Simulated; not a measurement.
# Random alloy of the zinc-blende InAs-InSb line, x = 0.25 (64 atoms) under strain: runs compared

How stiff is random alloy of the zinc-blende InAs-InSb line, x = 0.25 (64 atoms)?

Computed with an electronic-structure code: Kohn-Sham DFT, revPBE, PAW (set soft_2), plane waves.

## (1) The cell as built

The cell holds 64 atoms: 32 In, 24 As and 8 Sb. Its edges and angles: a = 12.600 Å, b = 12.600 Å, c = 12.600 Å, α = 90.0°, β = 90.0°, γ = 90.0°. It derives from InAs (zinc-blende InAs-InSb) and InSb, repeated 2×2×2. Zinc-blende InAs-InSb: 64 atoms, 8 of 32 As sites given to Sb at random, cell and internal coordinates interpolated linearly between the end members (Vegard's rule); not relaxed, displaced by a Gaussian of 0.02 Å. Lattice constants are starting values near those of PBE.

Limits known from the start: Sampling is at Γ alone. The levels lack spin–orbit coupling, which is large for the heavy elements here.

## (2) The reference run

The reference is a single point at the end of the relaxation.

Every strained cell starts from the geometry of this run, and its atoms are relaxed with the cell held.

Its input, with most atom lines left out:

```yaml
crystal:
  lattice:
    - [12.71319, 0.00264, -0.07407]
    - [0.00264, 12.83073, -0.00915]
    - [-0.07407, -0.00915, 12.75076]
  atoms:
    - { symbol: In, position: [0.99392, 0.00786, 0.00649] }
    - { symbol: As, position: [0.12494, 0.13031, 0.1252] }
    - { symbol: In, position: [0.99935, 0.2495, 0.24939] }
    - { symbol: As, position: [0.12665, 0.37369, 0.37061] }
    - { symbol: In, position: [0.256, 0.00779, 0.24328] }
    - { symbol: As, position: [0.37916, 0.13022, 0.37056] }
    - { symbol: In, position: [0.24909, 0.25162, 0.00234] }
    [... atom lines 8 to 64 left out ...]
kpoints:
  mp_grid: { grid: [1, 1, 1] }
hamiltonian:
  xc: revpbe
scf:
  occupations: { method: gaussian, width: 0.05 }
output:
  forces: true
  stress: true
  populations: true
  dos:
    method: { smearing: { sigma: 0.15 } }
    de: 0.1
    projected: { site_lists: { As: [As], In: [In], Sb: [Sb] } }
  eigenvalues: true
  write_density: true
  write_potential: true
  volumetric_format: npy
  elf: true
```

| Item | Value |
| --- | --- |
| free energy per atom | -5436.0346 eV/atom |
| r.m.s. force component | 0.00682 eV/Å |
| pressure | -0.002134 GPa |

2 levels are partly filled by over 2 % (at Γ alone), and the list of levels jumps by 0.88 eV between +0.76 and +1.64 eV: the Fermi level sits among few, sparse states, as at a band edge, among defect levels or in a metal whose levels bunch into shells on a coarse mesh.

## (3) The runs

Each row is one run, on 4 threads of Arm Neoverse V1, shared host. The free energy is the program's total, comparable only between runs with the same functional, potentials and atoms.

| run | atoms | outcome | ionic steps, all passes | free energy (eV) | time | host memory (GiB) |
| --- | --- | --- | --- | --- | --- | --- |
| Single point at the start | 64 | converged | - | -347903.651 | 39 s | 3.0 |
| Cell and atoms relaxed | 64 | converged | 7 | -347906.212 | 4.6 min | 3.1 |
| Single point at the relaxed geometry | 64 | converged | - | -347906.212 | 62 s | 3.2 |
| Volume -3 % | 64 | converged | 2 | -347905.960 | 76 s | 3.1 |
| Volume +3 % | 64 | converged | 2 | -347905.987 | 76 s | 3.2 |
| Volume -6 % | 64 | converged | 3 | -347905.146 | 2 min | 3.1 |
| Volume +6 % | 64 | converged | 2 | -347905.362 | 78 s | 3.3 |
| Volume -10 % | 64 | converged | 3 | -347902.991 | 1.9 min | 3.0 |
| Stretched by 1 % along x | 64 | converged | 2 | -347906.179 | 76 s | 3.2 |
| Compressed by 1 % along x | 64 | converged | 2 | -347906.178 | 75 s | 3.1 |
| Sheared by 2 % in xy | 64 | converged | 3 | -347906.174 | 2 min | 3.2 |

In some runs the program notes that the SCF threshold is loose for the stress.

## (4) Pressure against volume

Atoms are relaxed at each volume, in the scaled cell.

| volume change (%) | volume (Å³/atom) | energy change (meV/atom) | pressure (GPa) | largest move on relaxing (Å) | bonds |
| --- | --- | --- | --- | --- | --- |
| -10 | 29.248 | 50.32 | 5.49 | 0.02 | 128 |
| -6 | 30.547 | 16.65 | 2.91 | 0.01 | 128 |
| -3 | 31.522 | 3.93 | 1.33 | 0.00 | 128 |
| +0 | 32.497 | 0.00 | 0.00 | - | 128 |
| +3 | 33.472 | 3.51 | -1.12 | 0.00 | 128 |
| +6 | 34.447 | 13.28 | -2.06 | 0.00 | 128 |

## (5) Uniaxial strain and shear

Stress (GPa, compression positive) less that of the relaxed cell, atoms relaxed:

| strain | xx | yy | zz | xy | energy change (meV/atom) |
| --- | --- | --- | --- | --- | --- |
| stretched by 1 % along x | -0.503 | -0.332 | -0.347 | -0.001 | 0.51 |
| compressed by 1 % along x | 0.529 | 0.341 | 0.370 | 0.000 | 0.52 |
| sheared by 2 % in xy | -0.025 | -0.099 | 0.101 | -0.340 | 0.59 |

## (6) Findings

The bulk modulus, from the slope of pressure against ln V over the three points nearest the relaxed volume, is 40.9 GPa; a quadratic over all points gives a pressure derivative of about 5.1. In the Cartesian axes of the cell, finite differences give C11 = 51.6, C12 = 33.7, C13 = 35.9 and C66 = 17.0 GPa (the shear of 2 % is the engineering strain, εxy = 0.01). The mean of C11, C12 and C13, which equals the bulk modulus in a cubic or isotropic solid, is 40.4 GPa: it agrees with the bulk modulus within 10 %.

Caveats: Strains are finite and relaxations stop at the force tolerance of the input, which can leave moduli too stiff; they are those of a static cell at zero temperature. Volumes are changed with the cell's shape held, so in an anisotropic solid the modulus lies over the one under free hydrostatic load. The program notes that the SCF threshold of the relaxations is loose for the stress. The host structure and its lattice constant were typed by rule, without a check against the phase diagram.

The DFT runs together took 19 min of wall time.

[Logs are printed without paths, hosts, clocks, repeated set-up lines and the standing remarks that a program may print on its own settings, such as how far it seeks lower states.]

[Hosts, paths, dates, database ids (printed as entryN), source tags and the programs' standing remarks are cut or masked in the printed files.]
